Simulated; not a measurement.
**Os(0001) + 1 layer Re(0001) / 5.0 Å vacuum / Os(0001) under bias**

Aim: the current through Os(0001) + 1 layer Re(0001) / 5.0 Å vacuum / Os(0001) against voltage, with the density solved under bias.

Program: an electronic-structure code. Level of theory: plane-wave DFT, PBE, PAW files; density and current solved under bias between two reservoirs (Landauer), atoms on ideal sites; PAW set soft_1. Results are calculated unless marked as measured.

**1. Set-up**

The cell holds 25 atoms: 24 Os and 1 Re. Its edges and angles: a = 2.734 Å, b = 2.734 Å, c = 68.733 Å, α = 90.0°, β = 90.0°, γ = 120.0°. It derives from Os and Re. Regions: left lead, 13 atoms (12 Os and 1 Re); right lead, 12 atoms (12 Os). Vacuum lies along c.

**2. Under bias**

The density is solved on a 8×8 mesh with one point along the slab's normal, since vacuum closes the cell; the transmission takes a finer 18×18 mesh, because tunnelling weighs small parts of the zone. The current is taken at 300 K, and the energy step of 0.036 eV resolves that Fermi function; the density is filled with the wider smearing of 0.1 eV, which the coarser mesh needs. The outer part of each lead acts as a reservoir. Both signs of the bias are run because the two electrodes differ.

The input, input.yaml:

```yaml
crystal:
  lattice:
    - [2.7341, 0.0, 0.0]
    - [-1.36705, 2.3678000565, 0.0]
    - [0.0, 0.0, 68.7330496857]
  atoms:
    - { symbol: Os, position: [0.3333333333, 0.6666666667, 0.1018432913] }
    - { symbol: Os, position: [0.6666666667, 0.3333333333, 0.1332670388] }
    - { symbol: Os, position: [0.3333333333, 0.6666666667, 0.1646907863] }
    - { symbol: Os, position: [0.6666666667, 0.3333333333, 0.1961145339] }
    - { symbol: Os, position: [0.3333333333, 0.6666666667, 0.2275382814] }
    - { symbol: Os, position: [0.6666666667, 0.3333333333, 0.2589620289] }
    - { symbol: Os, position: [0.3333333333, 0.6666666667, 0.2903857764] }
    - { symbol: Os, position: [0.6666666667, 0.3333333333, 0.321809524] }
    - { symbol: Os, position: [0.3333333333, 0.6666666667, 0.3532332715] }
    - { symbol: Os, position: [0.6666666667, 0.3333333333, 0.384657019] }
    - { symbol: Os, position: [0.3333333333, 0.6666666667, 0.4160807665] }
    - { symbol: Os, position: [0.6666666667, 0.3333333333, 0.4475045141] }
    - { symbol: Re, position: [0.3333333333, 0.6666666667, 0.4797502779] }
    - { symbol: Os, position: [0.3333333333, 0.6666666667, 0.5524954859] }
    - { symbol: Os, position: [0.6666666667, 0.3333333333, 0.5839192335] }
    - { symbol: Os, position: [0.3333333333, 0.6666666667, 0.615342981] }
    - { symbol: Os, position: [0.6666666667, 0.3333333333, 0.6467667285] }
    - { symbol: Os, position: [0.3333333333, 0.6666666667, 0.678190476] }
    - { symbol: Os, position: [0.6666666667, 0.3333333333, 0.7096142236] }
    - { symbol: Os, position: [0.3333333333, 0.6666666667, 0.7410379711] }
    - { symbol: Os, position: [0.6666666667, 0.3333333333, 0.7724617186] }
    - { symbol: Os, position: [0.3333333333, 0.6666666667, 0.8038854661] }
    - { symbol: Os, position: [0.6666666667, 0.3333333333, 0.8353092137] }
    - { symbol: Os, position: [0.3333333333, 0.6666666667, 0.8667329612] }
    - { symbol: Os, position: [0.6666666667, 0.3333333333, 0.8981567087] }
kpoints:
  mp_grid: { grid: [8, 8, 1] }
hamiltonian:
  xc: pbe
  pseudopotentials: { kind: paw, paw: { folder: soft_1 } }
scf:
  occupations: { method: fermi_dirac, width: 0.1 }
  max_iter: 80
output:
  current_voltage:
    leads: [[5, 7], [18, 20]]
    bias: [0.5, -0.5, 1.0, -1.0]
    kmesh: [18, 18]
    de: 0.036
    electrode_ends: [12, 13]
  write_potential: true
  write_density: true
  volumetric_format: npy
  elf: true
```

Command:

```console
> dft run input.yaml --threads 4 --pin off --max-ram 15360MiB --backend cpu --events-out ev --progress --plain --runs-dir out
```

Numbers of over 12 decimals in the logs are rounded to 6 here.

Log:

```text
Engine: dft, aarch64-unknown-linux-gnu
Pseudopotentials: kind: paw
Pseudopotential: Os, paw, valence charge 16, recommended cutoff 420 eV (normal), soft_1/Os.paw
Pseudopotential: Re, paw, valence charge 15, recommended cutoff 420 eV (normal), soft_1/Re.paw
Functional definition: PBE
  parameter kappa = 0.804
  parameter beta = 0.066725
  exchange = pbe_x(kappa = kappa, mu = beta*pi^2/3)
  correlation = pbe_c(beta = beta)
Crystal: 25 atoms, lattice volume = 444.964 Å³
Basis set: ecut = 420 eV, 8755 PW (Γ)
Bands: 240, of which v1, the nominal top of the filled ones, is band 200 counted from 1 (199 counted from 0)
Symmetry: 6 space group operations
Space group: P3m1 (ITA 156), of the structure as read, at distance tolerance 7.6e-5 Å
k-points: 10 of 64 (time reversal used)
Non-local potential: Os, projectors of the file, l = 0: 3, l = 1: 2, l = 2: 2, l = 3: 1
Non-local potential: Re, projectors of the file, l = 0: 3, l = 1: 2, l = 2: 2, l = 3: 1
PAW form: soft (Blöchl's): semilocal exchange-correlation on the pseudo side does not see the compensation charge
PAW one-centre angular grid: Os, 590 points (default); XC on 64 Gauss nodes
PAW one-centre angular grid: Re, 590 points (default); XC on 64 Gauss nodes
Initial wavefunctions: pseudopotential atomic-orbital guess
Functional: x = pbe(κ = 0.804, μ = 0.219515), c = pbe(β = 0.066725)
SCF iter   1: F=—  HF=-284131.736208 eV  |F-HF|=—  |Δ(HF+E_count)|=         —  Δρ=5.49e-2  dr2=4.81e1  ethr=3.10e-3  ⟨swp⟩=7.0  Hψ=9300  notcnv=0  defer=14
preconditioner: auto → LDOS  [metal: Δε(μ)=0.042 eV  Ē_g=6.192 eV  σ=0.100 eV  W_gap=0.10  n_scr=112 (ndim 8)  ℏωp=24.8 eV  f_vac=0.180  D(μ)=13.08/eV (n_scr^D=50)  β→1.0]
SCF iter   2: F=—  HF=-284130.598600 eV  |F-HF|=—  |Δ(HF+E_count)|=    1.14e0  Δρ=4.27e-2  dr2=1.73e1  ethr=3.10e-3  ⟨swp⟩=3.0  Hψ=5717  notcnv=0  defer=23
SCF iter   3: F=—  HF=-284127.174515 eV  |F-HF|=—  |Δ(HF+E_count)|=    3.42e0  Δρ=7.90e-3  dr2=1.09e0  ethr=3.10e-3  ⟨swp⟩=3.0  Hψ=5287  notcnv=0  defer=23
SCF iter   4: F=—  HF=-284127.008588 eV  |F-HF|=—  |Δ(HF+E_count)|=   1.66e-1  Δρ=2.65e-3  dr2=1.15e-1  ethr=2.74e-4  ⟨swp⟩=2.9  Hψ=4829  notcnv=0  defer=21
SCF iter   5: F=—  HF=-284126.990212 eV  |F-HF|=—  |Δ(HF+E_count)|=   1.84e-2  Δρ=7.12e-4  dr2=5.16e-3  ethr=2.87e-5  ⟨swp⟩=2.5  Hψ=3675  notcnv=0  defer=21
SCF iter   6: F=—  HF=-284126.991010 eV  |F-HF|=—  |Δ(HF+E_count)|=   7.98e-4  Δρ=3.49e-4  dr2=1.50e-3  ethr=1.29e-6  ⟨swp⟩=2.8  Hψ=4382  notcnv=0  defer=21
SCF iter   7: F=—  HF=-284126.991094 eV  |F-HF|=—  |Δ(HF+E_count)|=   8.42e-5  Δρ=1.34e-4  dr2=4.07e-4  ethr=3.75e-7  ⟨swp⟩=2.8  Hψ=3701  notcnv=0  defer=21
SCF iter   8: F=—  HF=-284126.991085 eV  |F-HF|=—  |Δ(HF+E_count)|=   9.32e-6  Δρ=5.82e-5  dr2=7.15e-5  ethr=1.02e-7  ⟨swp⟩=2.4  Hψ=3584  notcnv=0  defer=21
SCF iter   9: F=—  HF=-284126.991607 eV  |F-HF|=—  |Δ(HF+E_count)|=   5.22e-4  Δρ=2.83e-5  dr2=1.56e-5  ethr=1.79e-8  ⟨swp⟩=2.5  Hψ=3604  notcnv=0  defer=21
SCF iter  10: F=—  HF=-284126.991607 eV  |F-HF|=—  |Δ(HF+E_count)|=   1.99e-7  Δρ=9.98e-6  dr2=2.17e-6  ethr=3.90e-9  ⟨swp⟩=2.8  Hψ=3795  notcnv=0  defer=21
SCF iter  11: F=—  HF=-284126.991607 eV  |F-HF|=—  |Δ(HF+E_count)|=   6.46e-9  Δρ=4.74e-6  dr2=2.41e-7  ethr=5.43e-10  ⟨swp⟩=2.8  Hψ=3813  notcnv=0  defer=21
SCF iter  12: F=-284126.991607 eV  HF=-284126.991607 eV  |F-HF|=2.56e-9  |Δ(HF+E_count)|=   1.07e-7  Δρ=2.06e-6  dr2=3.88e-8  ethr=2.51e-11  ⟨swp⟩=8.8  Hψ=6512  notcnv=0
SCF 1 converged in 12 iterations: F = -284126.991607 eV  dr2 = 3.88e-8
  greatest PAW one-centre occupation: 1.000 electrons in one spin orbital (limit 2), on the Os atom at site 9 (counted from 0), in its partial waves of l = 0
bias +0 V, iteration  1: dr2 1.92e-1 eV, mean Fermi level 19.2885 eV
bias +0 V, iteration  2: dr2 1.64e-2 eV, mean Fermi level 19.2906 eV
bias +0 V, iteration  3: dr2 1.13e-3 eV, mean Fermi level 19.2910 eV
bias +0 V, iteration  4: dr2 8.56e-5 eV, mean Fermi level 19.2913 eV
bias +0 V, iteration  5: dr2 6.00e-6 eV, mean Fermi level 19.2914 eV
bias +0 V, iteration  6: dr2 4.54e-7 eV, mean Fermi level 19.2914 eV
bias +0 V, iteration  7: dr2 6.70e-8 eV, mean Fermi level 19.2915 eV
bias +0.5 V, iteration  1: dr2 3.38e2 eV, mean Fermi level 19.3049 eV
bias +0.5 V, iteration  2: dr2 5.25e1 eV, mean Fermi level 19.2939 eV
bias +0.5 V, iteration  3: dr2 1.57e0 eV, mean Fermi level 19.2883 eV
bias +0.5 V, iteration  4: dr2 1.49e-1 eV, mean Fermi level 19.2869 eV
bias +0.5 V, iteration  5: dr2 1.61e-2 eV, mean Fermi level 19.2872 eV
bias +0.5 V, iteration  6: dr2 2.03e-3 eV, mean Fermi level 19.2872 eV
bias +0.5 V, iteration  7: dr2 3.47e-4 eV, mean Fermi level 19.2872 eV
bias +0.5 V, iteration  8: dr2 4.15e-5 eV, mean Fermi level 19.2872 eV
bias +0.5 V, iteration  9: dr2 1.12e-6 eV, mean Fermi level 19.2872 eV
bias +0.5 V, iteration 10: dr2 1.63e-7 eV, mean Fermi level 19.2872 eV
bias +0.5 V, iteration 11: dr2 1.78e-8 eV, mean Fermi level 19.2872 eV
bias -0.5 V, iteration  1: dr2 1.46e0 eV, mean Fermi level 19.2998 eV
bias -0.5 V, iteration  2: dr2 6.18e-2 eV, mean Fermi level 19.3007 eV
bias -0.5 V, iteration  3: dr2 3.87e-3 eV, mean Fermi level 19.3002 eV
bias -0.5 V, iteration  4: dr2 7.44e-4 eV, mean Fermi level 19.3004 eV
bias -0.5 V, iteration  5: dr2 1.37e-4 eV, mean Fermi level 19.3000 eV
bias -0.5 V, iteration  6: dr2 9.30e-6 eV, mean Fermi level 19.3001 eV
[...]
bias -1 V, iteration  4: dr2 6.03e-3 eV, mean Fermi level 19.3167 eV
bias -1 V, iteration  5: dr2 1.06e-2 eV, mean Fermi level 19.3161 eV
bias -1 V, iteration  6: dr2 2.36e-4 eV, mean Fermi level 19.3158 eV
bias -1 V, iteration  7: dr2 5.98e-5 eV, mean Fermi level 19.3158 eV
bias -1 V, iteration  8: dr2 1.85e-5 eV, mean Fermi level 19.3159 eV
bias -1 V, iteration  9: dr2 3.85e-6 eV, mean Fermi level 19.3159 eV
bias -1 V, iteration 10: dr2 2.80e-7 eV, mean Fermi level 19.3159 eV
bias -1 V, iteration 11: dr2 2.03e-8 eV, mean Fermi level 19.3159 eV
transmission: 182 of 1813 steps passed
transmission: 363 of 1813 steps passed
[...]
transmission: 1813 of 1813 steps passed
WARN: The output density's exchange-correlation potential varies sharply where the density is thin. Do not read a vacuum level from v_tot or v_xc, or from such a field of the output density. On a cell that repeats whose density bears no net charge and no dipole along the vacuum's axis use v_es (v_loc + v_h of the components); under efield.dipole_correction with no amplitude use v_es + v_field, which holds any externa [...]
SCF converged after 12 iterations
Free energy (F): -284126.991607 eV
Harris-Foulkes:  -284126.991607 eV  (|F-HF|=2.56e-9)
Internal energy: -284126.456719 eV  (E = F + TS)
E sigma→0 (E₀):  -284126.724163 eV
Entropy (-TS):   -0.534888 eV (-21.396 meV/atom)
Fermi energy:    19.282704 eV
--- Per-component energies (eV) ---
  E_band       = -4241.806969
  E_kinetic    = 12322.292985
  E_local      = -639069.455367  (includes V_loc(G=0)·N_el)
  E_nonlocal   = 4789.233663
  E_hartree    = 315027.376357
  E_xc         = -5965.605687
  E_vxc        = -6194.620900  (∫ρ·V_xc dr)
  E_paw        = -225836.113965  (= ΣΔE_a)
  E_vpaw       = -6143.968367  (= ΣTr[D̂ρ^β])
  E_aug_tail   = 0.010577  (compensation charges beyond the density's cutoff)
  E_ewald      = 254605.804717
  E_smearing   = -0.534888  (= −TS)
  E_closure    = 0.000000  (closes the sum)
  Σ components = -284126.991607   (vs F -284126.991607, Δ=0.00e0)
--- Band table (eV; the first three rows and the last of 10) ---
  k-point 0: bands = [... 196 lower, 17.9029, 17.9492, 17.9492, 18.0888, 18.2216, 18.2216, 18.2352, 18.2352, ... 36 higher]
  k-point 1: bands = [... 196 lower, 17.6782, 17.7681, 17.7850, 17.8436, 17.9167, 17.9214, 17.9475, 18.0861, ... 36 higher]
  k-point 2: bands = [... 196 lower, 18.4942, 18.5588, 18.5748, 18.5823, 18.6281, 18.7311, 18.8457, 18.8788, ... 36 higher]
  k-point 9: bands = [... 196 lower, 20.2472, 20.2699, 20.3127, 20.6351, 20.6440, 20.6786, 20.6931, 20.7406, ... 36 higher]
--- Current–voltage curve ---
  leads      : [5, 7] from 7.00 to 30.76 and [18, 20] from 37.97 to 61.73 Å, reservoirs outside 22.12 and 46.61
  electrodes : end at 32.97 and 37.97 Å
  density    : 266 bands, filled at a thermal energy of 1.000e-1 eV; current at 300 K
  bias (V)   current (A)   every other point   every other energy   edges, levels   drop (V)   electrons moved   misfit (meV)   iterations
        +0      0.0000e0            0.0000e0             0.0000e0        0.0000e0     +0.000            0.00e0           61.7   7
      +0.5     3.3779e-6           3.5447e-6            3.3882e-6      6.5797e-10     +0.461           6.01e-3           59.0   11
      -0.5    -2.7804e-6          -2.7158e-6           -2.7649e-6       3.3572e-9     -0.447          -3.71e-3           88.2   8
        +1     6.7653e-6           6.8699e-6            6.7801e-6       4.0437e-9     +0.926           1.04e-2           53.2   11
        -1    -5.5552e-6          -4.9186e-6           -5.5716e-6       1.8976e-9     -0.869          -8.66e-3           87.6   11
  At 0 V the conductance is 5.8755e-6 S, 9.0759e13 S/m².
```

Run time: 18 min. Hardware: 4 threads of Arm Neoverse V1, shared host; peak memory 3.3 GiB; 54 min of CPU time.

Reading the cycles: dr2 is the Hartree energy of the density residual (eV), the measure of convergence; HF is the Harris–Foulkes estimate of the energy, which meets the free energy F at convergence.

Numbers from this step:

* free energy: -284126.9916 eV
* energy at zero smearing: -284126.7242 eV
* Fermi energy: 19.28 eV
* conductance at 0 V: 9.08e13 S/m²
* conductance at 0 V per cell: 0.07583 G₀
* current at 0.5 V: 3.38e-6 A
* voltage drop at 0.5 V: 0.4609 V
* current at -0.5 V: -2.78e-6 A
* voltage drop at -0.5 V: -0.4465 V
* current at 1 V: 6.77e-6 A
* voltage drop at 1 V: 0.9262 V
* current at -1 V: -5.56e-6 A
* voltage drop at -1 V: -0.8694 V
* cell area: 6.474 Å²
* I/V at the lowest positive bias, per cell: 0.08719 G₀

Cell area 6.474 Å². Current through one cell, I against bias:

| bias (V) | current through one cell, I (μA) |
| --- | --- |
| -1.000 | -5.56 |
| -0.500 | -2.78 |
| 0.000 | 0 |
| 0.500 | 3.38 |
| 1.000 | 6.77 |

Curves for up to five of the biases; the window between the two Fermi levels is ±V/2. Table of transmission per spin, zone mean by energy, zero at the mean Fermi level; read off at these points:

| energy (eV) | 0 V | 0.5 V | -0.5 V | 1 V | -1 V |
| --- | --- | --- | --- | --- | --- |
| -0.792 | - | - | - | 0.0705 | 0.0844 |
| -0.684 | - | - | - | 0.0673 | 0.0808 |
| -0.576 | - | - | - | 0.0771 | 0.119 |
| -0.468 | - | 0.120 | 0.125 | 0.0816 | 0.0703 |
| -0.324 | - | 0.105 | 0.111 | 0.126 | 0.119 |
| -0.216 | 0.0887 | 0.106 | 0.105 | 0.108 | 0.0941 |
| -0.180 | 0.0935 | 0.108 | 0.100 | 0.104 | 0.0901 |
| -0.108 | 0.0840 | 0.124 | 0.0788 | 0.0987 | 0.0891 |
| 0.000 | 0.0765 | 0.0838 | 0.0639 | 0.107 | 0.0783 |
| 0.108 | 0.0624 | 0.0688 | 0.0528 | 0.0821 | 0.0572 |
| 0.216 | 0.0548 | 0.0552 | 0.0501 | 0.0693 | 0.0494 |
| 0.252 | 0.0704 | 0.0581 | 0.0490 | 0.0708 | 0.0428 |
| 0.324 | - | 0.0684 | 0.0549 | 0.0539 | 0.0399 |
| 0.468 | - | 0.0492 | 0.0386 | 0.0518 | 0.0431 |
| 0.576 | - | - | - | 0.0471 | 0.0348 |
| 0.684 | - | - | - | 0.0528 | 0.0400 |
| 0.792 | - | - | - | 0.0546 | 0.0255 |

Table of open channels of the leads at 0 V, zone mean by energy, zero at the Fermi level:

| energy (eV) | channels left | channels right |
| --- | --- | --- |
| -0.288 | 1.23 | 1.23 |
| -0.252 | 1.23 | 1.23 |
| -0.216 | 1.23 | 1.23 |
| -0.180 | 1.23 | 1.23 |
| -0.144 | 1.23 | 1.23 |
| -0.108 | 1.21 | 1.21 |
| -0.072 | 1.28 | 1.21 |
| -0.036 | 1.28 | 1.28 |
| 0.000 | 1.19 | 1.19 |
| 0.036 | 1.23 | 1.23 |
| 0.072 | 1.23 | 1.23 |
| 0.108 | 1.26 | 1.26 |
| 0.144 | 1.21 | 1.21 |
| 0.180 | 1.21 | 1.21 |
| 0.216 | 1.21 | 1.21 |
| 0.252 | 1.21 | 1.21 |
| 0.288 | 1.21 | 1.21 |

The Hartree potential energy less that at 0 V, planar mean by z:

| z (Å) | 0.5 V (eV) | -0.5 V (eV) | 1 V (eV) | -1 V (eV) |
| --- | --- | --- | --- | --- |
| 0 | -0.00542 | 0.00628 | -0.00534 | 0.0220 |
| 5 | 0.228 | -0.225 | 0.461 | -0.441 |
| 10 | 0.244 | -0.239 | 0.496 | -0.473 |
| 15 | 0.236 | -0.231 | 0.480 | -0.458 |
| 20 | 0.227 | -0.224 | 0.461 | -0.443 |
| 25 | 0.222 | -0.215 | 0.445 | -0.432 |
| 30 | 0.218 | -0.188 | 0.413 | -0.389 |
| 35 | 0.0368 | -0.0148 | 0.0185 | -0.0935 |
| 40 | -0.235 | 0.188 | -0.465 | 0.350 |
| 45 | -0.238 | 0.223 | -0.475 | 0.418 |
| 50 | -0.238 | 0.240 | -0.475 | 0.483 |
| 55 | -0.250 | 0.255 | -0.495 | 0.518 |
| 60 | -0.255 | 0.260 | -0.503 | 0.527 |
| 65 | -0.183 | 0.187 | -0.362 | 0.381 |

Valence density in the ca plane at fractional y = 0.667, with atoms of Os and Re within 0.2 Å of it. It is the smooth field of the valence electrons, not physical close to the nuclei.

Ten even steps from '0' (0.0 e/Å³) to '9' (8.1 e/Å³), each cell a mean:
```
00000012100000000012100000000000000000000000
00000012100000000012100000000000000000000000
11100001100011100011100011100000000000111000
46410000000146410000000135410000000001463100
79830000000279830000000268730000000003897200
79830000000279830000000268730000000003897200
46520000000146510000000146410000000002564100
12100001000012100001000012100000000000121000
```
Columns run along c (16.0 Å, from fractional 0.35 to 0.58 of the cell), rows up along a (2.7 Å). Atoms in or near the plane, at fractional coordinates: Os at (0.35, 0.33), Os at (0.42, 0.33), Re at (0.48, 0.33), Os at (0.55, 0.33).

ELF in the ca plane at fractional y = 0.667, with atoms of Os and Re within 0.2 Å of it. It is the smooth field of the valence electrons, not physical close to the nuclei.

Values, 5 rows by 16 columns, each cell a mean:
```
0.34 0.31 0.37 0.30 0.34 0.33 0.32 0.34 0.33 0.36 0.38 0.09 0.16 0.37 0.33 0.29
0.37 0.33 0.33 0.32 0.35 0.34 0.32 0.33 0.32 0.38 0.26 0.07 0.13 0.31 0.36 0.32
0.56 0.39 0.32 0.33 0.51 0.47 0.33 0.32 0.44 0.65 0.20 0.05 0.09 0.39 0.55 0.35
0.55 0.40 0.33 0.32 0.51 0.48 0.34 0.33 0.46 0.64 0.21 0.05 0.09 0.41 0.54 0.34
0.45 0.34 0.31 0.32 0.40 0.38 0.32 0.31 0.35 0.48 0.21 0.07 0.11 0.31 0.44 0.33
```
Columns run along c (16.0 Å, from fractional 0.35 to 0.58 of the cell), rows up along a (2.7 Å). Atoms in or near the plane, at fractional coordinates: Os at (0.35, 0.33), Os at (0.42, 0.33), Re at (0.48, 0.33), Os at (0.55, 0.33).

Electrostatic potential energy in the ca plane at fractional y = 0.667, with atoms of Os and Re within 0.2 Å of it. With pseudopotentials it is smooth inside the atoms' cores, unlike the true potential.

Values in eV, 5 rows by 16 columns, each cell a mean:
```
 15  17  -7   8  16  17   3  -3  18  15  22  24  24  20  16  14
 -3  13   2  11   3   6   9   5  11  -2  20  24  24  13  -2  14
-48  -4  16  16 -35 -25  17  17  -9 -44  11  24  23  -9 -45  11
-54  -8  18  16 -41 -31  18  18 -14 -51   9  24  22 -14 -52   9
-18   8   9  14  -9  -3  13  11   6 -16  17  24  23   7 -16  14
```
Columns run along c (16.0 Å, from fractional 0.35 to 0.58 of the cell; values clipped at the 3rd and 97th percentile), rows up along a (2.7 Å). Atoms in or near the plane, at fractional coordinates: Os at (0.35, 0.33), Os at (0.42, 0.33), Re at (0.48, 0.33), Os at (0.55, 0.33).

The biased cycles converged, and the potential of a lead differs from one period to the next by at most 88 meV, more than the few hundredths of an eV wanted.

By hand: at 1 V the transmission averages 0.0878 per spin between −V/2 and V/2, so I ≈ G0 T V = 7.748×10⁻⁵ S × 0.0878 × 1 V = 6.8e-6 A, against 6.8e-6 A from the program's sum.

**3. Slope of the curve**

This step: plane-wave DFT, PBE, PAW files; density and current solved under bias between two reservoirs (Landauer), differences of the sweep; PAW set soft_1.

Table of dI/dV by differences by bias:

| bias (V) | dI/dV by differences (G0 a cell) |
| --- | --- |
| -0.750 | 0.0716 |
| -0.250 | 0.0718 |
| 0.250 | 0.0872 |
| 0.750 | 0.0874 |

Rectification, by row:

| \|V\| (V) | I(+V) / \|I(-V)\| |
| --- | --- |
| 0.5 | 1.215 |
| 1 | 1.218 |

**4. Results**

```yaml
conductance_at_0_v: 9.1e13 S/m²
current_density_at_minus_1_v: -8.58e13 A/m²
current_density_at_minus_0p5_v: -4.29e13 A/m²
current_density_at_0p5_v: 5.22e13 A/m²
current_density_at_1_v: 1.05e14 A/m²
voltage_drop_at_1_v: 0.926 V
```

In words: The junction passes 1.0e14 A/m² at 1 V and has a conductance of 9.1e13 S/m² at 0 V. With 0.076 G0 per surface cell the junction lies between tunnelling and contact. 92.6 % of the bias falls between the cuts in the two leads at 1 V, the rest at the reservoirs. From 0.5 to 1 V in size, I/V changes by a factor of 1.0 on the positive branch (near linear) and 1.00 on the negative one (near linear). At ±1 V the current is 1.2 times larger when the lower lead has the higher Fermi level, and the half mesh gives the same sense (1.4). The leads' potential fails to repeat by up to 88 meV, more than the few hundredths of an eV wanted. On every other k-point the current differs by up to 11 % (at -1 V), so the mesh isn't converged. Spin-orbit coupling is left out, which matters for Os and Re. Re(0001) is compressed by 0.97 % in plane to fit Os(0001).

[Logs are printed without paths, hosts, clocks, repeated set-up lines and the standing remarks that a program may print on its own settings, such as how far it seeks lower states.]

[Hosts, paths, dates, database ids (printed as entryN), source tags and the programs' standing remarks are cut or masked in the printed files.]
